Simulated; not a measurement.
# AlAs wire along [110], 8 atoms a period, H-terminated: bands under strain

Wanted: the relaxed geometry and the bands of the AlAs wire along [110], 8 atoms a period, H-terminated.

Program: an electronic-structure code. Level of theory: DFT PBE, plane waves, PAW; relaxation of a wire's period, in the first sound run; inputs show where later runs differ. Results are calculated unless marked as measured.

**1. Starting point**

The cell holds 16 atoms: 8 H, 4 Al and 4 As. Cell: a = 15.764 Å, b = 13.416 Å, c = 4.052 Å, α = 90.0°, β = 90.0°, γ = 90.0°. Vacuum lies along a and b. The structure's axis is c.

**2. Relaxation of atoms and period**

Band widths follow the bond lengths, so the wire is relaxed first. The atoms and the third cell vector are free; the box across stays fixed as vacuum. A Fermi-Dirac smearing is set since the result may be a metal. The pressure printed is a third of the stress's trace over the whole box, vacuum included; only the stress along the axis is relaxed.

File input.yaml:

```yaml
crystal:
  lattice:
    - [15.764, 0.0, 0.0]
    - [0.0, 13.416, 0.0]
    - [0.0, 0.0, 4.0517218562]
  atoms:
    - { symbol: H, position: [0.397424512, 0.253428742, 0.0] }
    - { symbol: Al, position: [0.454925141, 0.348978804, 0.0] }
    - { symbol: H, position: [0.215681299, 0.595532215, 0.5] }
    - { symbol: H, position: [0.215681299, 0.404432091, 0.5] }
    - { symbol: Al, position: [0.273181929, 0.499982153, 0.5] }
    - { symbol: As, position: [0.545796747, 0.650985502, 0.5] }
    - { symbol: As, position: [0.545796747, 0.348978804, 0.5] }
    - { symbol: H, position: [0.602564885, 0.745318365, 0.5] }
    - { symbol: H, position: [0.602564885, 0.25464594, 0.5] }
    - { symbol: Al, position: [0.636668353, 0.499982153, 0.5] }
    - { symbol: As, position: [0.364053535, 0.499982153, 0.0] }
    - { symbol: H, position: [0.397424512, 0.746535564, 0.0] }
    - { symbol: Al, position: [0.454925141, 0.650985502, 0.0] }
    - { symbol: As, position: [0.72753996, 0.499982153, 0.0] }
    - { symbol: H, position: [0.784308097, 0.594315016, 0.0] }
    - { symbol: H, position: [0.784308097, 0.405649289, 0.0] }
kpoints:
  mp_grid: { grid: [1, 1, 20] }
scf:
  occupations: { method: fermi_dirac, width: 0.05 }
hamiltonian:
  xc: pbe
relax:
  cell: { fix: [a, b, alpha, beta, gamma] }
  max_steps: 45
  f_tol: 0.03
```

On the command line:

```console
$ dft run input.yaml --threads 4 --pin off --max-ram 16384MiB --backend cpu --events-out ev --progress --plain --runs-dir out
```

Numbers of over 12 decimals in the logs are rounded to 6 here.

The log of the run:

```text
Engine: dft, aarch64-unknown-linux-gnu
Pseudopotentials: kind: paw
Pseudopotential: H, paw, valence charge 1, recommended cutoff 420 eV (normal), H.paw
Pseudopotential: Al, paw, valence charge 3, recommended cutoff 420 eV (normal), Al.paw
Pseudopotential: As, paw, valence charge 15, recommended cutoff 420 eV (normal), As.paw
Functional definition: PBE
  parameter kappa = 0.804
  parameter beta = 0.066725
  exchange = pbe_x(kappa = kappa, mu = beta*pi^2/3)
  correlation = pbe_c(beta = beta)
Crystal: 16 atoms, lattice volume = 856.898 Å³
Basis set: ecut = 420 eV, 16801 PW (Γ), exchange–correlation on 216×180×60 points (8 copies of the dense FFT grid, shifted against one another)
Bands: 56, of which v1, the nominal top of the filled ones, is band 40 counted from 1 (39 counted from 0)
Symmetry: 4 space group operations
Space group: Pmm2 (ITA 25), of the structure as read, at distance tolerance 9.5e-5 Å
k-points: 11 of 20
Non-local potential: H, projectors of the file, l = 0: 2, l = 1: 1
Non-local potential: Al, projectors of the file, l = 0: 2, l = 1: 2, l = 2: 1
Non-local potential: As, projectors of the file, l = 0: 2, l = 1: 2, l = 2: 3, l = 3: 1
PAW form: soft (Blöchl's): semilocal exchange-correlation on the pseudo side does not see the compensation charge
PAW one-centre angular grid: H, 110 points (default); XC on 64 Gauss nodes
PAW one-centre angular grid: Al, 110 points (default); XC on 64 Gauss nodes
PAW one-centre angular grid: As, 590 points (default); XC on 64 Gauss nodes
Initial density: superposition of atomic densities (neutral atoms: chi_scale 0, normalization atom), corrected by the library's trained network
Initial wavefunctions: pseudopotential atomic-orbital guess
Functional: x = pbe(κ = 0.804, μ = 0.219515), c = pbe(β = 0.066725)
SCF iter   1: F=—  HF=-21701.763531 eV  |F-HF|=—  |Δ(HF+E_count)|=         —  Δρ=2.98e-3  dr2=8.40e-1  ethr=1.77e-3  ⟨swp⟩=8.4  Hψ=3023  notcnv=0  defer=6
preconditioner: auto → Resta (q_TF=auto, 1.838 Å⁻¹)  ε∞=1.8  [insulator: Δε(μ)=2.666 eV  Ē_g=8.963 eV  σ=0.050 eV  W_gap=1.00  n_scr=84 (ndim 8)  ℏωp=8.0 eV  f_vac=0.635  D(μ)=0.00/eV (n_scr^D=0)  ε∞_Penn≈1.8  vacuum switching on, ρ_ref=5.8e-3 e/Å³]
SCF iter   2: F=—  HF=-21701.514300 eV  |F-HF|=—  |Δ(HF+E_count)|=   2.49e-1  Δρ=1.91e-3  dr2=8.71e-2  ethr=1.05e-3  ⟨swp⟩=3.0  Hψ=879  notcnv=0  defer=119
SCF iter   3: F=—  HF=-21701.500587 eV  |F-HF|=—  |Δ(HF+E_count)|=   1.37e-2  Δρ=7.68e-4  dr2=1.11e-2  ethr=1.09e-4  ⟨swp⟩=3.7  Hψ=1005  notcnv=0  defer=92
SCF iter   4: F=—  HF=-21701.502980 eV  |F-HF|=—  |Δ(HF+E_count)|=   2.39e-3  Δρ=2.93e-4  dr2=1.41e-3  ethr=1.39e-5  ⟨swp⟩=2.0  Hψ=744  notcnv=0  defer=92
SCF iter   5: F=—  HF=-21701.503692 eV  |F-HF|=—  |Δ(HF+E_count)|=   7.12e-4  Δρ=7.88e-5  dr2=1.22e-4  ethr=1.76e-6  ⟨swp⟩=2.0  Hψ=720  notcnv=0  defer=92
SCF iter   6: F=—  HF=-21701.503708 eV  |F-HF|=—  |Δ(HF+E_count)|=   1.59e-5  Δρ=2.74e-5  dr2=1.29e-5  ethr=1.52e-7  ⟨swp⟩=2.0  Hψ=715  notcnv=0  defer=92
SCF iter   7: F=—  HF=-21701.503766 eV  |F-HF|=—  |Δ(HF+E_count)|=   5.80e-5  Δρ=1.01e-5  dr2=7.97e-7  ethr=1.61e-8  ⟨swp⟩=2.0  Hψ=778  notcnv=0  defer=92
SCF iter   8: F=-21701.503767 eV  HF=-21701.503767 eV  |F-HF|=2.56e-8  |Δ(HF+E_count)|=   1.13e-6  Δρ=2.86e-6  dr2=8.90e-8  ethr=1.25e-10  ⟨swp⟩=5.0  Hψ=2104  notcnv=0
SCF 1 converged in 8 iterations: F = -21701.503767 eV  dr2 = 8.90e-8
  greatest PAW one-centre occupation: 0.999 electrons in one spin orbital (limit 2), on the As atom at site 13 (counted from 0), in its partial waves of l = 2
relax step   1: F+E_penalty+E_count = -21701.50376689 eV  Δ(F+E_penalty+E_count) = +0.000e0 eV  max|allowed force component| = 1.109e0 eV/Å  Δτ_max = 0.0000 Å  P = +0.119 GPa  Ω = 856.898 Å³  fix = [a, b, alpha, beta, gamma]  reactions: a -0.068, b -0.383 GPa  (8 SCF iters, dr2 threshold 1.00e-7 eV, accepted)
Crystal: 16 atoms, lattice volume = 864.757 Å³
Basis set: ecut = 420 eV, 16937 PW (Γ), exchange–correlation on 216×180×60 points (8 copies of the dense FFT grid, shifted against one another)
Initial density: handed on by an earlier stage of this run
Initial wavefunctions: those handed on with the density
iter 1 solved again at ethr=7.25e-4 eV; its pass at ethr=3.10e-3 eV (dr2=5.80e-1 eV) is discarded
SCF iter   1: F=—  HF=-21701.997658 eV  |F-HF|=—  |Δ(HF+E_count)|=         —  Δρ=8.01e-3  dr2=5.89e-1  ethr=7.25e-4  ⟨swp⟩=2.6  Hψ=2956  notcnv=0
preconditioner: auto → Resta (q_TF=auto, 1.835 Å⁻¹)  ε∞=1.8  [insulator: Δε(μ)=1.449 eV  Ē_g=8.861 eV  σ=0.050 eV  W_gap=1.00  n_scr=84 (ndim 8)  ℏωp=8.0 eV  f_vac=0.641  D(μ)=0.00/eV (n_scr^D=0)  ε∞_Penn≈1.8  vacuum switching on, ρ_ref=5.7e-3 e/Å³]
SCF iter   2: F=—  HF=-21701.858030 eV  |F-HF|=—  |Δ(HF+E_count)|=   1.40e-1  Δρ=3.79e-3  dr2=9.74e-2  ethr=7.25e-4  ⟨swp⟩=4.3  Hψ=1181  notcnv=0  defer=1
SCF iter   3: F=—  HF=-21701.846684 eV  |F-HF|=—  |Δ(HF+E_count)|=   1.13e-2  Δρ=9.27e-4  dr2=2.14e-2  ethr=1.22e-4  ⟨swp⟩=2.8  Hψ=967  notcnv=0  defer=89
SCF iter   4: F=—  HF=-21701.842679 eV  |F-HF|=—  |Δ(HF+E_count)|=   4.01e-3  Δρ=2.90e-4  dr2=8.07e-4  ethr=2.67e-5  ⟨swp⟩=2.2  Hψ=736  notcnv=0  defer=89
SCF iter   5: F=—  HF=-21701.842703 eV  |F-HF|=—  |Δ(HF+E_count)|=   2.39e-5  Δρ=7.00e-5  dr2=5.55e-5  ethr=1.01e-6  ⟨swp⟩=2.1  Hψ=826  notcnv=0  defer=91
SCF iter   6: F=—  HF=-21701.842714 eV  |F-HF|=—  |Δ(HF+E_count)|=   1.16e-5  Δρ=1.88e-5  dr2=4.73e-6  ethr=6.94e-8  ⟨swp⟩=2.0  Hψ=925  notcnv=0  defer=91
SCF iter   7: F=-21701.842715 eV  HF=-21701.842715 eV  |F-HF|=1.88e-7  |Δ(HF+E_count)|=   1.01e-6  Δρ=6.40e-6  dr2=4.62e-7  ethr=2.00e-9  ⟨swp⟩=4.6  Hψ=1930  notcnv=0
SCF 2 converged in 7 iterations: F = -21701.842715 eV  dr2 = 4.62e-7
relax step   2: F+E_penalty+E_count = -21701.84271544 eV  Δ(F+E_penalty+E_count) = -3.389e-1 eV  max|allowed force component| = 6.057e-1 eV/Å  Δτ_max = 0.1938 Å  P = -0.056 GPa  Ω = 864.757 Å³  energy of the carried Pulay correction = -1.185e-3 eV  fix = [a, b, alpha, beta, gamma]  reactions: a -0.261, b -0.214 GPa  (7 SCF iters, dr2 threshold 1.60e-6 eV, accepted)
Crystal: 16 atoms, lattice volume = 871.898 Å³
Basis set: ecut = 420 eV, 17033 PW (Γ), exchange–correlation on 216×180×60 points (8 copies of the dense FFT grid, shifted against one another)
iter 1 solved again at ethr=5.78e-5 eV; its pass at ethr=3.10e-3 eV (dr2=4.63e-2 eV) is discarded
SCF iter   1: F=—  HF=-21701.900170 eV  |F-HF|=—  |Δ(HF+E_count)|=         —  Δρ=2.56e-3  dr2=4.83e-2  ethr=5.78e-5  ⟨swp⟩=2.5  Hψ=2610  notcnv=0
preconditioner: auto → Resta (q_TF=auto, 1.832 Å⁻¹)  ε∞=1.8  [insulator: Δε(μ)=1.571 eV  Ē_g=8.888 eV  σ=0.050 eV  W_gap=1.00  n_scr=84 (ndim 8)  ℏωp=8.0 eV  f_vac=0.642  D(μ)=0.00/eV (n_scr^D=0)  ε∞_Penn≈1.8  vacuum switching on, ρ_ref=5.7e-3 e/Å³]
SCF iter   2: F=—  HF=-21701.891207 eV  |F-HF|=—  |Δ(HF+E_count)|=   8.96e-3  Δρ=1.20e-3  dr2=9.40e-3  ethr=5.78e-5  ⟨swp⟩=3.0  Hψ=911  notcnv=0
SCF iter   3: F=—  HF=-21701.890485 eV  |F-HF|=—  |Δ(HF+E_count)|=   7.22e-4  Δρ=3.09e-4  dr2=2.15e-3  ethr=1.17e-5  ⟨swp⟩=2.0  Hψ=797  notcnv=0
SCF iter   4: F=—  HF=-21701.890076 eV  |F-HF|=—  |Δ(HF+E_count)|=   4.08e-4  Δρ=6.90e-5  dr2=5.53e-5  ethr=2.69e-6  ⟨swp⟩=2.0  Hψ=733  notcnv=0
SCF iter   5: F=—  HF=-21701.890071 eV  |F-HF|=—  |Δ(HF+E_count)|=   5.77e-6  Δρ=2.07e-5  dr2=5.57e-6  ethr=6.91e-8  ⟨swp⟩=2.0  Hψ=777  notcnv=0
SCF iter   6: F=-21701.890072 eV  HF=-21701.890072 eV  |F-HF|=1.78e-7  |Δ(HF+E_count)|=   1.50e-6  Δρ=4.76e-6  dr2=5.10e-7  ethr=2.00e-9  ⟨swp⟩=4.8  Hψ=1901  notcnv=0
SCF 3 converged in 6 iterations: F = -21701.890072 eV  dr2 = 5.10e-7
relax step   3: F+E_penalty+E_count = -21701.89007201 eV  Δ(F+E_penalty+E_count) = -4.736e-2 eV  max|allowed force component| = 1.680e-1 eV/Å  Δτ_max = 0.0785 Å  P = -0.014 GPa  Ω = 871.898 Å³  energy of the carried Pulay correction = -2.252e-3 eV  fix = [a, b, alpha, beta, gamma]  reactions: a -0.099, b -0.061 GPa  (6 SCF iters, dr2 threshold 1.60e-6 eV, accepted)
[...]
relax step   4: F+E_penalty+E_count = -21701.89288325 eV  Δ(F+E_penalty+E_count) = -2.811e-3 eV  max|allowed force component| = 5.283e-2 eV/Å  Δτ_max = 0.0384 Å  P = +0.001 GPa  Ω = 877.641 Å³  energy of the carried Pulay correction = -3.104e-3 eV  fix = [a, b, alpha, beta, gamma]  reactions: a -0.033, b +0.000 GPa  (5 SCF iters, dr2 threshold 1.60e-6 eV, accepted)
[...]
relax step   5: F+E_penalty+E_count = -21701.89371121 eV  Δ(F+E_penalty+E_count) = -8.280e-4 eV  max|allowed force component| = 1.068e-2 eV/Å  Δτ_max = 0.0111 Å  P = -0.014 GPa  Ω = 877.712 Å³  energy of the carried Pulay correction = -3.115e-3 eV  fix = [a, b, alpha, beta, gamma]  reactions: a -0.051, b +0.011 GPa  (5 SCF iters, dr2 threshold 1.74e-7 eV, accepted)
Initial wavefunctions: pseudopotential atomic-orbital guess (no wavefunctions were taken with the density)
iter 1 solved again at ethr=5.13e-7 eV; its pass at ethr=3.10e-3 eV (dr2=4.11e-4 eV) is discarded
SCF iter   1: F=—  HF=-21701.894313 eV  |F-HF|=—  |Δ(HF+E_count)|=         —  Δρ=6.50e-5  dr2=1.80e-6  ethr=5.13e-7  ⟨swp⟩=3.5  Hψ=4665  notcnv=0
preconditioner: auto → Resta (q_TF=auto, 1.830 Å⁻¹)  ε∞=1.8  [insulator: Δε(μ)=1.696 eV  Ē_g=8.890 eV  σ=0.050 eV  W_gap=1.00  n_scr=92 (ndim 8)  ℏωp=7.9 eV  f_vac=0.643  D(μ)=0.00/eV (n_scr^D=0)  ε∞_Penn≈1.8  vacuum switching on, ρ_ref=5.7e-3 e/Å³]
SCF iter   2: F=—  HF=-21701.896410 eV  |F-HF|=—  |Δ(HF+E_count)|=   2.10e-3  Δρ=3.27e-5  dr2=4.64e-7  ethr=2.26e-9  ⟨swp⟩=3.5  Hψ=1355  notcnv=0
SCF iter   3: F=—  HF=-21701.897396 eV  |F-HF|=—  |Δ(HF+E_count)|=   9.86e-4  Δρ=4.59e-6  dr2=7.52e-8  ethr=5.79e-10  ⟨swp⟩=3.0  Hψ=1027  notcnv=0
SCF iter   4: F=—  HF=-21701.897425 eV  |F-HF|=—  |Δ(HF+E_count)|=   2.89e-5  Δρ=8.70e-7  dr2=5.02e-9  ethr=9.40e-11  ⟨swp⟩=2.3  Hψ=997  notcnv=0
SCF iter   5: F=—  HF=-21701.897426 eV  |F-HF|=—  |Δ(HF+E_count)|=   1.14e-6  Δρ=2.59e-7  dr2=8.03e-10  ethr=6.27e-12  ⟨swp⟩=2.0  Hψ=888  notcnv=0
SCF iter   6: F=-21701.897426 eV  HF=-21701.897426 eV  |F-HF|=2.26e-9  |Δ(HF+E_count)|=   1.31e-7  Δρ=6.69e-8  dr2=7.10e-11  ethr=1.00e-12  ⟨swp⟩=5.0  Hψ=1904  notcnv=0
SCF 6 converged in 6 iterations: F = -21701.897426 eV  dr2 = 7.10e-11
relax step   6: F+E_penalty+E_count = -21701.89742636 eV  Δ(F+E_penalty+E_count) = -3.715e-3 eV  max|allowed force component| = 1.078e-2 eV/Å  Δτ_max = 0.0000 Å  P = -0.010 GPa  Ω = 877.712 Å³  fix = [a, b, alpha, beta, gamma]  reactions: a -0.049, b +0.012 GPa  stress off target by 7.22e-3 GPa on what of the cell is left free  SCF on the basis re-selected at this cell (its energy is not comparable with the rows above)  (6 SCF iters)
basis re-selected at this cell: Δ(F+E_penalty+E_count) = -3.715e-3 eV, ΔP = +0.004 GPa vs the last step (what re-selecting the basis moved, of the pressure what is left beyond the Pulay correction that the steps carried, after the strain that the cell walked since its last selection, with what the two solves' SCF thresholds leave and, on support functions, any second-order correction that the steps lacked; it is no m [...]
SCF converged after 6 iterations
Free energy (F): -21701.897426 eV
Harris-Foulkes:  -21701.897426 eV  (|F-HF|=2.26e-9)
Internal energy: -21701.897426 eV  (E = F + TS)
E sigma→0 (E₀):  -21701.897426 eV
Entropy (-TS):   -0.000000 eV (-0.000 meV/atom)
Fermi energy:    -1.828774 eV
--- Per-component energies (eV) ---
  E_band       = -1793.473039
  E_kinetic    = 604.282072
  E_local      = -26016.671051  (includes V_loc(G=0)·N_el)
  E_nonlocal   = -2626.053537
  E_hartree    = 12929.343686
  E_xc         = -541.559480
  E_vxc        = -517.129991  (∫ρ·V_xc dr)
  E_paw        = -9217.543200  (= ΣΔE_a)
  E_vpaw       = 903.421514  (= ΣTr[D̂ρ^β])
  E_aug_tail   = -0.009371  (compensation charges beyond the density's cutoff)
  E_ewald      = 3166.313454
  E_smearing   = -0.000000  (= −TS)
  E_closure    = -0.000000  (closes the sum)
  Σ components = -21701.897426   (vs F -21701.897426, Δ=0.00e0)
--- Forces (eV/Å), atoms counted from 1 ---
  atom   1  H      0.00152391     0.00218397     0.00000000
  atom   2  Al    -0.00350950     0.00079885    -0.00000000
  atom   3  H     -0.00009715    -0.00078848     0.00000000
  atom   4  H     -0.00009715     0.00078848    -0.00000000
  atom   5  Al    -0.00132202     0.00000000    -0.00000000
  atom   6  As    -0.00033462    -0.00067640    -0.00000000
  atom   7  As    -0.00033462     0.00067640    -0.00000000
  atom   8  H     -0.00083442     0.00291227    -0.00000000
  atom   9  H     -0.00083442    -0.00291227    -0.00000000
  atom  10  Al     0.01077971    -0.00000000     0.00000000
  atom  11  As    -0.00389428     0.00000000    -0.00000000
  atom  12  H      0.00152391    -0.00218397     0.00000000
  atom  13  Al    -0.00350950    -0.00079885    -0.00000000
  atom  14  As     0.00544890    -0.00000000     0.00000000
  atom  15  H     -0.00225324    -0.00270740    -0.00000000
  atom  16  H     -0.00225324     0.00270740    -0.00000000
  max |Σ_I F_I| component: 2.27e-6 eV/Å
--- Stress (GPa, compression-positive) ---
       -0.049291       0.000000      -0.000000
        0.000000       0.012487       0.000000
       -0.000000       0.000000       0.007223
  P = ⅓ Tr σ = -0.0099 GPa (-0.099 kbar)
--- Relaxed structure (5 steps of the walk, 5 accepted, 1 SCFs on fresh bases) ---
  F+E_penalty+E_count = -21701.89742636 eV   max|allowed force component| = 1.078e-2 eV/Å   (the final SCF, on the basis selected at the relaxed cell)
  cell:  # Å, volume = 877.7120 Å³
    - [15.764, 0, 0]
    - [0, 13.416, 0]
    - [0, 0, 4.150138]
  atoms:
    - { symbol: H, position: [0.403906, 0.241338, -2.2223598999931045e-18] }
    - { symbol: Al, position: [0.449012, 0.347335, -3.0210137145118877e-19] }
    - { symbol: H, position: [0.222772, 0.604439, 0.5] }
    - { symbol: H, position: [0.222772, 0.395526, 0.5] }
    - { symbol: Al, position: [0.271701, 0.499982, 0.5] }
    - { symbol: As, position: [0.541633, 0.646725, 0.5] }
    - { symbol: As, position: [0.541633, 0.353239, 0.5] }
    - { symbol: H, position: [0.603429, 0.734102, 0.5] }
    - { symbol: H, position: [0.603429, 0.265862, 0.5] }
    - { symbol: Al, position: [0.631775, 0.499982, 0.5] }
    - { symbol: As, position: [0.365574, 0.499982, 0] }
    - { symbol: H, position: [0.403906, 0.758626, 2.2223598999931033e-18] }
    - { symbol: Al, position: [0.449012, 0.652629, 3.0210137145119074e-19] }
    - { symbol: As, position: [0.722077, 0.499982, 0] }
    - { symbol: H, position: [0.785108, 0.585441, -1.6311660028243811e-18] }
    - { symbol: H, position: [0.785108, 0.414524, 1.6311660028243842e-18] }
```

Run time: 66 s. Hardware: 4 threads of Arm Neoverse V1, shared host; peak memory 1.5 GiB; 4.2 min of CPU time.

Step by step:

| step | energy less that of the first step (eV) | largest force component (eV/Å) | pressure (GPa) | volume (Å³) |
| --- | --- | --- | --- | --- |
| 1 | 0.0000 | 1.1086 | 0.12 | 856.90 |
| 2 | -0.3389 | 0.6057 | -0.06 | 864.76 |
| 3 | -0.3863 | 0.1680 | -0.01 | 871.90 |
| 4 | -0.3891 | 0.0528 | 0.00 | 877.64 |
| 5 | -0.3899 | 0.0107 | -0.01 | 877.71 |
| 6* | -0.3937 | 0.0108 | -0.01 | 877.71 |

Relaxation steps marked * repeat the geometry before them on a plane-wave basis chosen anew for their cell, so energy and pressure can jump there.

The run keeps the 4 symmetry operations that it works with, so distortions that break them were not tested.

| cell as run | before | after | change |
| --- | --- | --- | --- |
| c (Å) | 4.052 | 4.150 | +2.4 % |

The atoms that moved most (Å, along periodic axes as changes of fractional coordinates times the final cell, across vacuum about the mean position):

| atom | dx | dy | dz | length |
| --- | --- | --- | --- | --- |
| H1 | 0.102 | -0.162 | 0.000 | 0.192 |
| H12 | 0.102 | 0.162 | 0.000 | 0.192 |
| H4 | 0.112 | -0.119 | 0.000 | 0.164 |
| H3 | 0.112 | 0.119 | 0.000 | 0.164 |
| H9 | 0.014 | 0.150 | 0.000 | 0.151 |
| H8 | 0.014 | -0.150 | 0.000 | 0.151 |
| H16 | 0.013 | 0.119 | 0.000 | 0.120 |
| H15 | 0.013 | -0.119 | 0.000 | 0.120 |

Numbers from this step:

- cell length along the wire: 4.150 Å

The cell's length comes to 4.150 Å with spin left out.

(Part 1 of 3 ends here.)

[Logs are printed without paths, hosts, clocks, repeated set-up lines and the standing remarks that a program may print on its own settings, such as how far it seeks lower states.]

[Hosts, paths, dates, database ids (printed as entryN), source tags and the programs' standing remarks are cut or masked in the printed files.]
